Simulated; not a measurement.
**Effective band structure of Cs3NaMg4F12 (Cs on 75 % of the Na sites, one arrangement)**

How much of the parent's band structure survives the second element in Cs3NaMg4F12 (Cs on 75 % of the Na sites, one arrangement)? Spin–orbit coupling is left out of the bands unless a step names it.

Main program and level: unnamed code; DFT, PBEsol, plane-wave PAW, default files, scalar-relativistic, in the first sound run; inputs show where later runs differ.

The structure was built from a prototype and need not be the compound's stable phase.

## (1) Starting point

It takes space group Im-3m (No. 229, cubic). Conventional cell: a = 8.429 Å, b = 8.429 Å, c = 8.429 Å, α = 90.00°, β = 90.00°, γ = 90.00°. Nearest to Mg lie 6 F at 2.11 Å. Nearest to Cs lie 12 F at 2.98 to 3.04 Å. Na has 12 F at 2.92 Å nearest. F has 2 Mg at 2.11 Å and 1 Na at 2.92 Å and 3 Cs at 2.98 to 3.04 Å nearest. It derives from NaMgF3. How the cell was made: substitutional alloy; site: Na; solute: Cs; fraction 0.75; sites picked by the rule 'layered', which a small cell need not show; lattice typed at the start. Farther neighbours and most contacts between anions are not listed.

## (2) Unfolding onto the small cell

The supercell folds the bands of 4 small cells together. Projecting each state on the small cell's wave vectors undoes that and gives the initial-state part of what angle-resolved photoemission maps, without matrix elements.

input.yaml

```yaml
crystal:
  lattice:
    - [4.2146235, -4.2146235, -4.2146235]
    - [-4.2146235, 4.2146235, -4.2146235]
    - [4.2146235, 4.2146235, 4.2146235]
  atoms:
    - { symbol: Mg, position: [0.5, 0.5, 0.5] }
    - { symbol: Mg, position: [0.0, 0.0, 0.5] }
    - { symbol: Mg, position: [0.0, 0.5, 0.0] }
    - { symbol: Mg, position: [0.5, 0.0, 0.0] }
    - { symbol: Cs, position: [0.5, 0.5, 0.0] }
    - { symbol: Cs, position: [0.0, 0.0, 0.0] }
    - { symbol: Cs, position: [0.0, 0.5, 0.5] }
    - { symbol: Na, position: [0.5, 0.0, 0.5] }
    - { symbol: F, position: [0.2550249962, 0.5100499924, 0.2550249962] }
    - { symbol: F, position: [0.7449750038, 0.0, 0.2550249962] }
    - { symbol: F, position: [0.7449750038, 0.4899500076, 0.7449750038] }
    - { symbol: F, position: [0.2550249962, 0.0, 0.7449750038] }
    - { symbol: F, position: [0.5, 0.2449750038, 0.2550249962] }
    - { symbol: F, position: [0.0100499924, 0.7550249962, 0.2550249962] }
    - { symbol: F, position: [-0.0100499924, 0.2449750038, 0.7449750038] }
    - { symbol: F, position: [0.5, 0.7550249962, 0.7449750038] }
    - { symbol: F, position: [0.7449750038, 0.7550249962, 0.5] }
    - { symbol: F, position: [0.2550249962, 0.2449750038, 0.5] }
    - { symbol: F, position: [0.2550249962, 0.7550249962, 0.0100499924] }
    - { symbol: F, position: [0.7449750038, 0.2449750038, -0.0100499924] }
kpoints:
  mp_grid: { grid: [4, 4, 4] }
scf:
  occupations: { method: fermi_dirac, width: 0.02 }
  n_extra_bands: 16
hamiltonian:
  xc: pbesol
  pseudopotentials: { kind: paw }
output:
  forces: true
  stress: true
  efg: { contact_densities: true }
  dos:
    projected:
      site_lists:
        Mg1: [0, 1, 2, 3]
        Cs5: [4, 5, 6]
        Na8: [7]
        F9: [8, 9, 10, 11, 12, 13, 14, 15, 16, 17, 18, 19]
    de: 0.05
    e_range: [-30, 12]
    method: { smearing: { sigma: 0.1, scheme: gaussian } }
  eigenstates:
    kpoints:
      - [0.0, 0.0, 0.0]
      - [-0.08333333, 0.08333333, 0.08333333]
      - [-0.16666667, 0.16666667, 0.16666667]
      - [-0.25, 0.25, 0.25]
      - [-0.33333333, 0.33333333, 0.33333333]
      - [-0.41666667, 0.41666667, 0.41666667]
      # [... 32 more points ...]
      - [-0.16666667, -0.16666667, 0.16666667]
      - [-0.08333333, -0.08333333, 0.08333333]
    e_range: [-7.0, 6.0]
    unfold: { supercell_matrix: [[1, -1, -1], [-1, 1, -1], [1, 1, 1]] }
```

Started as:

```
dft run input.yaml --threads 4 --pin off --max-ram 12288MiB --backend cpu --events-out ev --progress --plain --runs-dir out
```

Numbers of over 12 decimals in the logs are rounded to 6 here.

What it wrote:

```text
scf.n_extra_bands = 16 over 80 filled bands (N_el = 160.0): the run solves 96 bands
Cs: output.efg is read without spin–orbit coupling, which moves field gradients at and beside such atoms by some per cent and up to a factor of two; PAW files take it under magnetization.noncollinear and magnetization.spin_orbit
Engine: dft, x86_64-unknown-linux-gnu
Pseudopotentials: kind: paw
Pseudopotential: Mg, paw, valence charge 10, recommended cutoff 420 eV (normal), Mg.paw
Pseudopotential: Cs, paw, valence charge 9, recommended cutoff 420 eV (normal), Cs.paw
Pseudopotential: Na, paw, valence charge 9, recommended cutoff 420 eV (normal), Na.paw
Pseudopotential: F, paw, valence charge 7, recommended cutoff 420 eV (normal), F.paw
Functional definition: PBEsol
  exchange = pbesol_x
  correlation = pbesol_c
Crystal: 20 atoms, lattice volume = 299.458 Å³
Basis set: ecut = 420 eV, 5895 PW (Γ), exchange–correlation on 100×100×100 points (8 copies of the dense FFT grid, shifted against one another)
Bands: 96, of which v1, the nominal top of the filled ones, is band 80 counted from 1 (79 counted from 0)
Symmetry: 48 space group operations
Space group: Im-3m (ITA 229), of the structure as read, at distance tolerance 6.7e-5 Å
k-points: 8 of 64
Non-local potential: Mg, projectors of the file, l = 0: 3, l = 1: 2, l = 2: 1
Non-local potential: Cs, projectors of the file, l = 0: 3, l = 1: 2, l = 2: 2, l = 3: 2
Non-local potential: Na, projectors of the file, l = 0: 3, l = 1: 2, l = 2: 1
Non-local potential: F, projectors of the file, l = 0: 2, l = 1: 2, l = 2: 1
PAW form: soft (Blöchl's): semilocal exchange-correlation on the pseudo side does not see the compensation charge
PAW frozen core: Mg, regenerated for the run's functional, and the local potential with it (the file was generated under x = pbe(κ = 0.804, μ = 0.219515), c = pbe(β = 0.066725))
PAW frozen core: Cs, regenerated for the run's functional, and the local potential with it (the file was generated under x = pbe(κ = 0.804, μ = 0.219515), c = pbe(β = 0.066725))
PAW frozen core: Na, regenerated for the run's functional, and the local potential with it (the file was generated under x = pbe(κ = 0.804, μ = 0.219515), c = pbe(β = 0.066725))
PAW frozen core: F, regenerated for the run's functional, and the local potential with it (the file was generated under x = pbe(κ = 0.804, μ = 0.219515), c = pbe(β = 0.066725))
PAW one-centre angular grid: Mg, 110 points (default); XC on 64 Gauss nodes
PAW one-centre angular grid: Cs, 194 points (default); XC on 64 Gauss nodes
PAW one-centre angular grid: Na, 110 points (default); XC on 64 Gauss nodes
PAW one-centre angular grid: F, 110 points (default); XC on 64 Gauss nodes
Initial density: superposition of atomic densities (neutral atoms: chi_scale 0, normalization atom), corrected by the library's trained network
Initial wavefunctions: pseudopotential atomic-orbital guess
Functional: x = pbesol(κ = 0.804, μ = 0.123457), c = pbesol(β = 0.046)
SCF iter   1: F=—  HF=-35516.831138 eV  |F-HF|=—  |Δ(HF+E_count)|=         —  Δρ=1.27e-2  dr2=3.03e-1  ethr=1.77e-3  ⟨swp⟩=6.5  Hψ=3340  notcnv=0  defer=26
preconditioner: auto → Resta (q_TF=auto, 2.458 Å⁻¹)  ε∞=3.1  [insulator: Δε(μ)=6.077 eV  Ē_g=16.573 eV  σ=0.020 eV  W_gap=1.00  n_scr=78 (ndim 8)  ℏωp=24.1 eV  f_vac=0.048  D(μ)=0.00/eV (n_scr^D=0)  ε∞_Penn≈3.1]
SCF iter   2: F=—  HF=-35516.744031 eV  |F-HF|=—  |Δ(HF+E_count)|=   8.71e-2  Δρ=2.48e-3  dr2=7.10e-3  ethr=1.89e-4  ⟨swp⟩=2.6  Hψ=1404  notcnv=0  defer=77
SCF iter   3: F=—  HF=-35516.742777 eV  |F-HF|=—  |Δ(HF+E_count)|=   1.25e-3  Δρ=7.55e-4  dr2=1.38e-3  ethr=4.44e-6  ⟨swp⟩=2.0  Hψ=1228  notcnv=0  defer=77
SCF iter   4: F=—  HF=-35516.743119 eV  |F-HF|=—  |Δ(HF+E_count)|=   3.42e-4  Δρ=1.60e-4  dr2=5.64e-5  ethr=8.62e-7  ⟨swp⟩=2.8  Hψ=1324  notcnv=0  defer=77
SCF iter   5: F=—  HF=-35516.743041 eV  |F-HF|=—  |Δ(HF+E_count)|=   7.76e-5  Δρ=2.55e-5  dr2=2.54e-6  ethr=3.53e-8  ⟨swp⟩=2.0  Hψ=1173  notcnv=0  defer=77
SCF iter   6: F=—  HF=-35516.743044 eV  |F-HF|=—  |Δ(HF+E_count)|=   2.52e-6  Δρ=9.89e-6  dr2=2.01e-7  ethr=1.59e-9  ⟨swp⟩=2.0  Hψ=1296  notcnv=0  defer=77
SCF iter   7: F=-35516.743044 eV  HF=-35516.743044 eV  |F-HF|=6.34e-9  |Δ(HF+E_count)|=   2.73e-8  Δρ=2.11e-6  dr2=2.15e-8  ethr=6.25e-11  ⟨swp⟩=11.2  Hψ=3387  notcnv=0
SCF 1 converged in 7 iterations: F = -35516.743044 eV  dr2 = 2.15e-8
  greatest PAW one-centre occupation: 1.000 electrons in one spin orbital (limit 2), on the Mg atom at site 3 (counted from 0), in its partial waves of l = 0
NSCF: frozen V_eff on 40 k-points
SCF converged after 7 iterations
Free energy (F): -35516.743044 eV
Harris-Foulkes:  -35516.743044 eV  (|F-HF|=6.34e-9)
Internal energy: -35516.743044 eV  (E = F + TS)
E sigma→0 (E₀):  -35516.743044 eV
Fermi energy:    5.818042 eV
--- Per-component energies (eV) ---
  E_band       = -1999.019851
  E_kinetic    = 3335.437881
  E_local      = -15520.922066  (includes V_loc(G=0)·N_el)
  E_nonlocal   = 1475.970979
  E_hartree    = 5760.075248
  E_xc         = -1624.003632
  E_vxc        = -1805.929658  (∫ρ·V_xc dr)
  E_paw        = -18653.737573  (= ΣΔE_a)
  E_vpaw       = -1003.752847  (= ΣTr[D̂ρ^β])
  E_aug_tail   = 0.024524  (compensation charges beyond the density's cutoff)
  E_ewald      = -10290.820339
  E_core_change = 1.231935  (= ΣΔE_core)
  E_smearing   = -0.000000  (= −TS)
  E_closure    = -0.000000  (closes the sum)
  Σ components = -35516.743044   (vs F -35516.743044, Δ=0.00e0)
--- Forces (eV/Å), atoms counted from 1 ---
  atom   1  Mg     0.00000000     0.00000000     0.00000000
  atom   2  Mg     0.00000000     0.00000000     0.00000000
  atom   3  Mg     0.00000000     0.00000000     0.00000000
  atom   4  Mg     0.00000000    -0.00000000     0.00000000
  atom   5  Cs     0.00000000    -0.00000000     0.00000000
  atom   6  Cs     0.00000000     0.00000000    -0.00000000
  atom   7  Cs     0.00000000     0.00000000    -0.00000000
  atom   8  Na     0.00000000     0.00000000    -0.00000000
  atom   9  F      0.00000000    -0.00040258     0.00040258
  atom  10  F      0.00000000    -0.00040258    -0.00040258
  atom  11  F     -0.00000000     0.00040258    -0.00040258
  atom  12  F     -0.00000000     0.00040258     0.00040258
  atom  13  F     -0.00040258    -0.00000000    -0.00040258
  atom  14  F     -0.00040258    -0.00000000     0.00040258
  atom  15  F      0.00040258     0.00000000    -0.00040258
  atom  16  F      0.00040258     0.00000000     0.00040258
  atom  17  F      0.00040258    -0.00040258    -0.00000000
  atom  18  F     -0.00040258     0.00040258    -0.00000000
  atom  19  F     -0.00040258    -0.00040258    -0.00000000
  atom  20  F      0.00040258     0.00040258    -0.00000000
  max |Σ_I F_I| component: 3.79e-19 eV/Å
--- Stress (GPa, compression-positive) ---
       -4.192450      -0.000000      -0.000000
       -0.000000      -4.192450       0.000000
       -0.000000       0.000000      -4.192450
  P = ⅓ Tr σ = -4.1925 GPa (-41.925 kbar)
--- PAW observables at the nuclei: V_zz in 10²¹ V/m², potentials from the cell's mean, atoms counted from 1 ---
  atom   1  Mg V_zz =    -0.311747   η = 0.0000   by run symmetry: allowed
            electrostatic potential = -1100.765433 V   contact ρ = 7760.331607 e/Å³
  atom   2  Mg V_zz =    -0.311747   η = 0.0000   by run symmetry: allowed
            electrostatic potential = -1100.765433 V   contact ρ = 7760.331607 e/Å³
  atom   3  Mg V_zz =    -0.311747   η = 0.0000   by run symmetry: allowed
            electrostatic potential = -1100.765433 V   contact ρ = 7760.331607 e/Å³
  atom   4  Mg V_zz =    -0.311747   η = 0.0000   by run symmetry: allowed
            electrostatic potential = -1100.765433 V   contact ρ = 7760.331607 e/Å³
  atom   5  Cs V_zz =    -4.012547   η = 0.0000   by run symmetry: allowed
            electrostatic potential = -9375.233269 V   contact ρ = 1897985.073055 e/Å³
  atom   6  Cs V_zz =    -4.012547   η = 0.0000   by run symmetry: allowed
            electrostatic potential = -9375.233269 V   contact ρ = 1897985.073055 e/Å³
  atom   7  Cs V_zz =    -4.012547   η = 0.0000   by run symmetry: allowed
            electrostatic potential = -9375.233269 V   contact ρ = 1897985.073055 e/Å³
  atom   8  Na V_zz =    +0.000000   η = 0.0000   by run symmetry: forbidden
            electrostatic potential = -977.800053 V   contact ρ = 5874.968122 e/Å³
  atom   9  F  V_zz =    +6.327701   η = 0.1652   by run symmetry: allowed
            electrostatic potential = -737.478176 V   contact ρ = 3108.770838 e/Å³
  atom  10  F  V_zz =    +6.327701   η = 0.1652   by run symmetry: allowed
            electrostatic potential = -737.478176 V   contact ρ = 3108.770838 e/Å³
  atom  11  F  V_zz =    +6.327701   η = 0.1652   by run symmetry: allowed
            electrostatic potential = -737.478176 V   contact ρ = 3108.770838 e/Å³
  atom  12  F  V_zz =    +6.327701   η = 0.1652   by run symmetry: allowed
            electrostatic potential = -737.478176 V   contact ρ = 3108.770838 e/Å³
  atom  13  F  V_zz =    +6.327701   η = 0.1652   by run symmetry: allowed
            electrostatic potential = -737.478176 V   contact ρ = 3108.770838 e/Å³
  atom  14  F  V_zz =    +6.327701   η = 0.1652   by run symmetry: allowed
            electrostatic potential = -737.478176 V   contact ρ = 3108.770838 e/Å³
  atom  15  F  V_zz =    +6.327701   η = 0.1652   by run symmetry: allowed
            electrostatic potential = -737.478176 V   contact ρ = 3108.770838 e/Å³
  atom  16  F  V_zz =    +6.327701   η = 0.1652   by run symmetry: allowed
            electrostatic potential = -737.478176 V   contact ρ = 3108.770838 e/Å³
  atom  17  F  V_zz =    +6.327701   η = 0.1652   by run symmetry: allowed
            electrostatic potential = -737.478176 V   contact ρ = 3108.770838 e/Å³
  atom  18  F  V_zz =    +6.327701   η = 0.1652   by run symmetry: allowed
            electrostatic potential = -737.478176 V   contact ρ = 3108.770838 e/Å³
  atom  19  F  V_zz =    +6.327701   η = 0.1652   by run symmetry: allowed
            electrostatic potential = -737.478176 V   contact ρ = 3108.770838 e/Å³
  atom  20  F  V_zz =    +6.327701   η = 0.1652   by run symmetry: allowed
            electrostatic potential = -737.478176 V   contact ρ = 3108.770838 e/Å³
--- Band table (eV; the first three rows and the last of 8) ---
  k-point 0: bands = [... 76 lower, 2.5378, 2.6573, 2.6573, 2.6573, 8.9019, 11.5050, 11.5050, 11.9166, ... 12 higher]
  k-point 1: bands = [... 76 lower, 2.5132, 2.5630, 2.5724, 2.6711, 9.4168, 11.5947, 11.7428, 11.7774, ... 12 higher]
  k-point 2: bands = [... 76 lower, 2.3784, 2.4086, 2.4975, 2.6789, 10.3342, 10.7922, 11.6254, 12.0165, ... 12 higher]
  k-point 7: bands = [... 76 lower, 2.4232, 2.5333, 2.5333, 2.5333, 10.6507, 11.7463, 11.7463, 11.7463, ... 12 higher]
```

It took 14 s on 4 threads of Intel Xeon Platinum 8488C (Sapphire Rapids), shared host; peak memory 1.4 GiB.

Numbers from this step:

```
free energy                                    : -35516.7430 eV
Fermi energy                                   : 5.818 eV
symmetry operations                            : 48
pressure                                       : -4.192 GPa
gap on the k-mesh                              : 6.223 eV
zero of energy                                 : valence-band maximum
share of occupied states in no projected shell : 0.0064 of the occupied states in the window
```

A(k,E), total over k along the path and E. Zero: valence-band maximum.

Values in eV⁻¹, 12 rows by 16 columns, each cell a mean:
```
0.8 0.4 0.3 0.1 0.1 0.4 0.4 0.7 0.4 0.3 0.3 0.2 0.2 0.3 0.2 0.0
0.1 0.5 0.1 0.0 0.0 0.2 0.3 0.1 0.5 0.1 0.0 0.1 0.1 0.1 0.1 0.0
0.8 0.1 0.0 0.0 0.0 0.0 0.5 0.7 0.0 0.0 0.0 0.0 0.0 0.0 0.0 0.0
0.0 0.0 0.0 0.0 0.0 0.0 0.0 0.0 0.0 0.0 0.0 0.0 0.0 0.0 0.0 0.0
0.0 0.0 0.0 0.0 0.0 0.0 0.0 0.0 0.0 0.0 0.0 0.0 0.0 0.0 0.0 0.0
0.0 0.0 0.0 0.0 0.0 0.0 0.0 0.0 0.0 0.0 0.0 0.0 0.0 0.0 0.0 0.0
0.0 0.0 0.0 0.0 0.0 0.0 0.0 0.0 0.0 0.0 0.0 0.0 0.0 0.0 0.0 0.0
0.1 0.1 0.1 0.1 0.1 0.1 0.1 0.1 0.1 0.1 0.1 0.1 0.1 0.1 0.1 0.1
2.5 1.8 1.6 1.9 2.1 2.0 2.3 2.5 2.2 3.1 4.0 3.4 2.1 2.7 3.4 2.2
3.2 3.9 4.0 3.8 3.6 4.0 3.5 3.3 3.8 3.8 3.0 3.4 3.8 3.6 3.5 3.7
2.4 2.5 2.7 2.0 1.9 1.9 2.4 2.4 1.8 0.5 0.2 0.5 1.8 1.6 0.4 1.5
0.2 0.2 0.3 1.0 1.2 0.6 0.2 0.2 0.5 0.9 0.7 0.9 0.7 0.5 0.8 1.1
```
Columns: k along the path (Å⁻¹) from 0 to 5.64 (not evenly spaced); rows upwards: E (eV) from -3.56 to 8.84.

Peaks of A(k,E) at the labelled points: for each region the eleven nearest the zero at most, each over 6 % of that point's highest, and the highest may be left out; weight and spread sum the levels within three half widths or 0.3 eV, so near peaks share levels. Peaks of the spectral function:

```
point  weight on  E (eV)  A (1/eV)  weight near the peak  rms spread of levels (eV)
    Γ      total   -1.86     10.58                 2.689                      0.022
    Γ      total   -0.66     14.48                 3.671                       0.03
    Γ      total   -0.02     9.635                 2.413                      0.023
    Γ      total    6.22     3.519                 0.884                          0
    X      total   -2.08     7.957                 2.973                      0.066
    X      total   -1.36     2.019                 1.001                      0.111
    X      total   -1.14     3.807                 2.355                       0.17
    X      total    -0.9     6.311                  3.35                      0.186
    X      total    -0.6      8.67                 3.954                      0.159
    X      total   -0.42     5.904                 3.417                      0.128
    X      total    7.98     1.183                 0.299                          0
    M      total   -2.88     4.061                 0.994                          0
    M      total   -1.94     3.357                 2.104                      0.117
    M      total    -1.7     5.607                 2.104                      0.117
    M      total   -1.14     5.691                  2.98                      0.089
    M      total   -0.98     7.986                  3.74                      0.164
    M      total   -0.68     4.037                 1.776                      0.132
    M      total   -0.14     8.051                 2.196                      0.041
    R      total    -1.1     8.701                 2.935                      0.084
    R      total   -0.96     5.476                  2.91                      0.079
    R      total   -0.16     14.12                 4.636                      0.053
```

Edge weights, by row:

```
state (among the solved points)  E (eV)    k1   k2    k3  weight
                    valence top       0  0.75    0  0.25   0.492
                    valence top       0  0.25    0  0.75   0.492
              conduction bottom   6.223     0    0     0   0.884
              conduction bottom   6.223   0.5    0   0.5   0.039
              conduction bottom   6.223     0  0.5   0.5   0.039
              conduction bottom   6.223   0.5  0.5     0   0.039
```

The DOS has structure finer than the step of the table below, so its rows give means over 1 eV, whole bins alone (the curve runs from -22.1 to 10.8 eV). Peaks (eV: height): total -20.3: 29.2, -19.3: 73.6, -16.7: 29.4, -0.3: 47.7; F 2p -2.7: 9.69, -1.2: 28.5, -0.7: 44.9; Cs 5p -4.1: 19.7, -3.8: 17.5; Cs 6p -1.8: 0.866, -0.1: 3.17; Mg 3s -19.5: 1.55, 8.5: 2.02, 9.2: 4.44, 9.8: 2.92.

* holds the states left over by the projection beside any projected weight of its own, shared among the starred shells. The DOS by E, zero at the valence-band maximum; means over each step; 7 of 12 lines; values in states/eV/cell:

```
E (eV)   total     F 2p   Cs 5p   Cs 6p    Mg 3s   Mg 3p*    Cs 6s
   -21   0.163   4.8e-5       0       0   2.4e-4        0   1.6e-4
   -20    12.6  0.00374  0.0146       0    0.419   8.1e-4    0.226
   -19    17.3  0.00941  0.0258       0    0.143  0.00240   0.0713
   -18       0        0       0       0        0        0        0
   -17    5.98   0.0409  6.8e-4       0   0.0239        0    0.121
   -16  0.0194   1.1e-4       0       0   1.2e-4        0   3.8e-4
   -15       0        0       0       0        0        0        0
   -14       0        0       0       0        0        0        0
   -13       0        0       0       0        0        0        0
   -12       0        0       0       0        0        0        0
   -11       0        0       0       0        0        0        0
   -10       0        0       0       0        0        0        0
    -9       0        0       0       0        0        0        0
    -8       0        0       0       0        0        0        0
    -7       0        0       0       0        0        0        0
    -6       0        0       0       0        0        0        0
    -5    1.71    0.336    1.35       0  0.00832  0.00305  0.00166
    -4    16.4     2.63    13.4       0    0.114   0.0283   0.0622
    -3    5.56     4.82  0.0513  0.0138    0.589   0.0356  0.00100
    -2    13.9     13.0       0   0.455    0.115    0.175   0.0448
    -1    32.6     30.8       0    1.04   0.0244    0.301    0.212
     0    19.9     18.3       0    1.46  0.00178    0.101   0.0283
     1       0        0       0       0        0        0        0
     2       0        0       0       0        0        0        0
     3       0        0       0       0        0        0        0
     4       0        0       0       0        0        0        0
     5       0        0       0       0        0        0        0
     6  0.0341   2.2e-4       0  4.2e-5  0.00762   2.7e-4   0.0136
     7   0.991   0.0606       0  0.0207    0.212   0.0139    0.273
     8    1.90    0.161       0  0.0390    0.473   0.0676    0.396
     9    8.13    0.461       0  0.0582     2.35     3.09    0.818
    10    8.13    0.240       0  0.0243     1.04     4.52    0.753
```

(Part 1 of 3 ends here.)

[Logs are printed without paths, hosts, clocks, repeated set-up lines and the standing remarks that a program may print on its own settings, such as how far it seeks lower states.]

[Hosts, paths, dates, database ids (printed as entryN), source tags and the programs' standing remarks are cut or masked in the printed files.]

[Maps of the electrostatic potential energy from the program leave out the sawtooth potential of an applied field or a dipole correction, so their vacuum need not be flat; work functions include it.]
